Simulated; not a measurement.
Records of electronic-structure calculations.

**BaSe4S (built on the sites of a database entry of BaSO4): phonons and vibrational spectra**

The structure is cubic, space group F-43m (No. 216). Conventional cell: a = 9.402 Å, b = 9.402 Å, c = 9.402 Å, α = 90.00°, β = 90.00°, γ = 90.00°. Nearest to Ba lie 12 Se at 3.87 Å. Nearest to S lie 4 Se at 2.24 Å. Nearest to Se lie 1 S at 2.24 Å and 3 Ba at 3.87 Å. Farther neighbours and most contacts between anions are not listed.

```
method                                                  : DFT PBEsol, scalar-relativistic, plane waves, norm-conserving pseudopotentials
program                                                 : unnamed code
settings of one run                                     : cutoff 1170.09 eV, 8×8×8 k-mesh, Methfessel-Paxton occupations, smearing width 0.2 eV
cost                                                    : 4 runs, 17 min in all on 8 threads of Arm Neoverse V2, shared host (the runs of this entry)
notes                                                   : The structure was built from a prototype and need not be the compound’s stable phase. With no gap, or one that is small against the smearing, the frequencies hang on the k mesh and the smearing, most of all near Kohn anomalies. A semilocal functional can close a gap that the real compound would have, so the metallic treatment may be an artefact of the level. Spin-orbit coupling is left out, which can matter for the heavy elements here. The starting cell was built on a prototype and not taken from a measurement, so the phase need not exist. [rest of the remark cut]
space group after relaxation (within 0.01 Å)            : F-43m
volume per atom                                         : 34.6 Å³
electronic character                                    : no gap on this mesh
highest optical mode at the zone centre (no LO-TO term) : 318 cm⁻¹
lowest optical zone-centre mode                         : -120 cm⁻¹
imaginary modes at Γ (the only wavevector solved)       : yes
```

A zone-centre mode is imaginary (120.2i cm⁻¹), so this structure is not a minimum of the energy. The optical modes at Γ span -120 to 318 cm⁻¹ (negative means imaginary).

[Logs are printed without paths, hosts, clocks, repeated set-up lines and the standing remarks that a program may print on its own settings, such as how far it seeks lower states.]

[Hosts, paths, dates, database ids (printed as entryN), source tags and the programs' standing remarks are cut or masked in the printed files.]
